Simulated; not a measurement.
# 5-layer F-CC-F chair (AA) in a perpendicular field, part 3 of 3

Wanted: the out-of-plane response of the 5-layer F-CC-F chair (AA). A positive field points along +c.

Plane-wave DFT, PBE-D3(BJ), built-in PAW.

So far. Step 6 (Atoms held, field 0.2 V/Å): The dipole is 0.111 e·Å, and the gap 1.196 eV.

**7. Single point, field 0.3 V/Å**

File input.yaml:

```yaml
crystal:
  lattice:
    - [2.5975699159, 0.0, 0.0]
    - [-1.2987849579, 2.2495615352, 0.0]
    - [0.0, 0.0, 44.958828626]
  atoms:
    - { symbol: F, position: [0.6666666667, 0.3333333333, 0.2001831515] }
    - { symbol: C, position: [0.6666666667, 0.3333333333, 0.2306875122] }
    - { symbol: C, position: [0.3333333333, 0.6666666667, 0.2416344986] }
    - { symbol: F, position: [0.3333333333, 0.6666666667, 0.2721318267] }
    - { symbol: F, position: [0.6666666667, 0.3333333333, 0.3321560995] }
    - { symbol: C, position: [0.6666666667, 0.3333333333, 0.3626529187] }
    - { symbol: C, position: [0.3333333333, 0.6666666667, 0.3735974248] }
    - { symbol: F, position: [0.3333333333, 0.6666666667, 0.4040940883] }
    - { symbol: F, position: [0.6666666667, 0.3333333333, 0.4640311128] }
    - { symbol: C, position: [0.6666666667, 0.3333333333, 0.4945277681] }
    - { symbol: C, position: [0.3333333333, 0.6666666667, 0.5054722319] }
    - { symbol: F, position: [0.3333333333, 0.6666666667, 0.5359688872] }
    - { symbol: F, position: [0.6666666667, 0.3333333333, 0.5959059117] }
    - { symbol: C, position: [0.6666666667, 0.3333333333, 0.6264025752] }
    - { symbol: C, position: [0.3333333333, 0.6666666667, 0.6373470813] }
    - { symbol: F, position: [0.3333333333, 0.6666666667, 0.6678439005] }
    - { symbol: F, position: [0.6666666667, 0.3333333333, 0.7278681733] }
    - { symbol: C, position: [0.6666666667, 0.3333333333, 0.7583655014] }
    - { symbol: C, position: [0.3333333333, 0.6666666667, 0.7693124878] }
    - { symbol: F, position: [0.3333333333, 0.6666666667, 0.7998168485] }
kpoints:
  mp_grid: { grid: [24, 24, 1] }
  band_path:
    path: [[0, 0, 0], [0.5, 0, 0], [0.33333333, 0.33333333, 0], [0, 0, 0]]
    npoints: 16
hamiltonian:
  xc: pbe
  dispersion: d3bj
scf:
  occupations: { method: fermi_dirac, width: 0.02585 }
  convergence: { dr2_threshold: 1.0e-10 }
efield:
  axis: 3
  dipole_correction: true
  ramp_position: 0.9599
  ramp_width: 0.0802
  amplitude: 0.3
output:
  write_potential: true
  write_density: true
  volumetric_format: npy
```

Launch:

```bash
$ dft run input.yaml --threads 4 --pin off --max-ram 8192MiB --backend cpu --events-out ev --progress --plain --runs-dir out
```

Numbers of over 12 decimals in the logs are rounded to 6 here.

The program printed:

```text
[...]
Crystal: 20 atoms, lattice volume = 262.712 Å³
Basis set: ecut = 420 eV, 5281 PW (Γ)
Bands: 75, of which v1, the nominal top of the filled ones, is band 55 counted from 1 (54 counted from 0)
Symmetry: 6 space group operations
k-points: 61 of 576 (time reversal used)
[...]
k-point 0: bands = [... 51 lower, 1.1388, 1.1388, 1.8837, 1.8837, 2.1129, 2.9073, 3.6507, 4.3921, ... 16 higher]
  k-point 1: bands = [... 51 lower, 1.0118, 1.0945, 1.7567, 1.8394, 2.2167, 3.0118, 3.7553, 4.4967, ... 16 higher]
  k-point 2: bands = [... 51 lower, 0.6765, 0.9730, 1.4215, 1.7180, 2.4821, 3.2779, 4.0216, 4.7629, ... 16 higher]
  k-point 60: bands = [... 51 lower, -1.8628, -1.8620, -1.7095, -1.1154, 7.8245, 7.9082, 8.5679, 8.6520, ... 16 higher]
[key lines of the parts left out:]
SCF converged after 13 iterations
Free energy (F): -10583.276321 eV
Fermi energy:    2.012058 eV
Dipole field:    D = 0.115334 V/Å  (p = 0.167447 e·Å, saw-weighted, corrected)
```

Wall time 82 s (4 threads of Arm Neoverse V1, shared host); peak memory 1.5 GiB; 5.4 min of CPU time.

The dipole is 0.167 e·Å, and the gap 0.229 eV.

**8. Response, atoms held**

This step: plane-wave DFT, PBE-D3(BJ), built-in PAW; response to a field along the normal, atoms held.

The dipoles give the slope, and the difference of two potentials shows where the field is screened.

This step gave:

```yaml
equivalent_conductor_thickness_p_eps_0ae: 17.20 Å
distance_between_the_outer_atoms: 26.96 Å
```

The dipole of the cell by applied field:

| applied field (V/Å) | dipole of the cell (e·Å) |
| --- | --- |
| -0.100 | -0.0556 |
| 0.000 | 4.9e-7 |
| 0.100 | 0.0556 |
| 0.200 | 0.111 |
| 0.300 | 0.167 |

The local field over applied field oscillates, so the rows of the table below give means over windows of 5.9 Å about each position, cut where the curve ends. Its maxima inside the range that stand out by 2 % of the span (Å: value): 13.6: 0.632, 19.5: 0.632, 25.4: 0.632, 31.3: 0.632. Its minima: 10.7: 0.224, 16.6: 0.224, 22.5: 0.224, 28.4: 0.224, 34.3: 0.224.

Local field over the applied field, running mean. From the potentials at -0.1 and 0.1 V/Å; running mean over 2.8 Å. The local field over applied field by z; means over each step:

z (Å), local field over applied field and a bar from the least value:
```
     7.02       0.79 ##############################
    12.92       0.42 
    18.82       0.42 
    24.72       0.42 
    30.62       0.42 
    36.52       0.61 ###############
```

The induced electron density oscillates, so the rows of the table below give means over windows of 1 Å about each position, cut where the curve ends. Its first 14 maxima inside the range that stand out by 2 % of the span (Å: e/Å³ per V/Å): 8.6: 0.00453, 9.3: 0.00142, 10.4: 0.00433, 11.5: 0.00119, 12.2: -3.5e-5, 14.5: 0.00456, 15.2: 0.00145, 16.3: 0.00447, 17.4: 0.00116, 18.1: -1.1e-4, 20.4: 0.00456, 21.1: 0.00137, 22.2: 0.00447, 23.3: 0.00112. Its first 14 minima: 9.0: 5.5e-5, 9.7: -0.00119, 10.8: -0.00416, 11.9: -0.00135, 12.6: -0.00449, 14.9: 2.1e-4, 15.6: -0.00115, 16.7: -0.00377, 18.0: -0.00122, 18.7: -0.00452, 20.9: 2.8e-4, 21.6: -0.00112, 22.8: -0.00447, 23.9: -0.00137.

Electrons, planar mean, per unit field. The induced electron density by z; means over each step:

| z (Å) | induced electron density (e/Å³ per V/Å) |
| --- | --- |
| 5 | 2.3e-7 |
| 6 | 6.5e-6 |
| 7 | 1.7e-4 |
| 8 | 0.00231 |
| 9 | 0.00171 |
| 10 | 0.00111 |
| 11 | -0.00130 |
| 12 | -6.2e-4 |
| 13 | -0.00290 |
| 14 | 0.00220 |
| 15 | 0.00133 |
| 16 | 0.00124 |
| 17 | -0.00118 |
| 18 | -8.8e-4 |
| 19 | -0.00266 |
| 20 | 0.00255 |
| 21 | 0.00106 |
| 22 | 0.00135 |
| 23 | -0.00137 |
| 24 | -0.00123 |
| 25 | -0.00235 |
| 26 | 0.00280 |
| 27 | 6.8e-4 |
| 28 | 0.00131 |
| 29 | -0.00116 |
| 30 | -0.00160 |
| 31 | -0.00202 |
| 32 | 0.00285 |
| 33 | 4.6e-4 |
| 34 | 0.00121 |
| 35 | -8.5e-4 |
| 36 | -0.00190 |
| 37 | -0.00215 |
| 38 | -1.4e-4 |
| 39 | -5.3e-6 |
| 40 | -2.1e-7 |

The smaller of the gaps on the path and on the k-mesh, counted as 0 under 0.03 eV; in a wide-gap layer a fall can come from a state in the tilted vacuum. Gap against applied field:

| applied field (V/Å) | gap (eV) |
| --- | --- |
| -0.100 | 2.17 |
| 0.000 | 3.01 |
| 0.100 | 2.17 |
| 0.200 | 1.20 |
| 0.300 | 0.229 |

By hand: between -0.1 and 0.1 V/Å the dipole changes by 0.1111 e·Å, a slope of 0.5556 e·Å²/V. A perfect conductor of thickness t has p = ε₀AEt, so t = 180.95 × 0.5556 / 5.843 = 17.20 Å (e/ε₀ = 180.95 V·Å, A in Å²).

The induced dipole is that of a conductor 17.20 Å thick.

**9. What came out**

- gap without field: 3.01 eV
- ionisation energy, upper face: 7.69 eV
- electron affinity, upper face: 4.68 eV
- equivalent conductor thickness, atoms held: 17.2 Å

The induced dipole equals that of a perfect conductor 17.20 Å thick, while the outer atoms lie 26.96 Å apart; an out-of-plane ε follows only once a thickness t is chosen, by 1 − 1/ε = 17.20 Å / t. The gap goes from 3.01 eV to 0.23 eV at 0.3 V/Å. In a field the lowest empty level of a wide-gap layer can be a state in the vacuum, whose place depends on the cell. With the field reversed the gap is 2.17 eV at -0.1 V/Å. Semilocal functionals give gaps that are too small, and excitons are not included.

[Logs are printed without paths, hosts, clocks, repeated set-up lines and the standing remarks that a program may print on its own settings, such as how far it seeks lower states.]

[Hosts, paths, dates, database ids (printed as entryN), source tags and the programs' standing remarks are cut or masked in the printed files.]

[Maps of the electrostatic potential energy from the program leave out the sawtooth potential of an applied field or a dipole correction, so their vacuum need not be flat; planar profiles and work functions include it.]
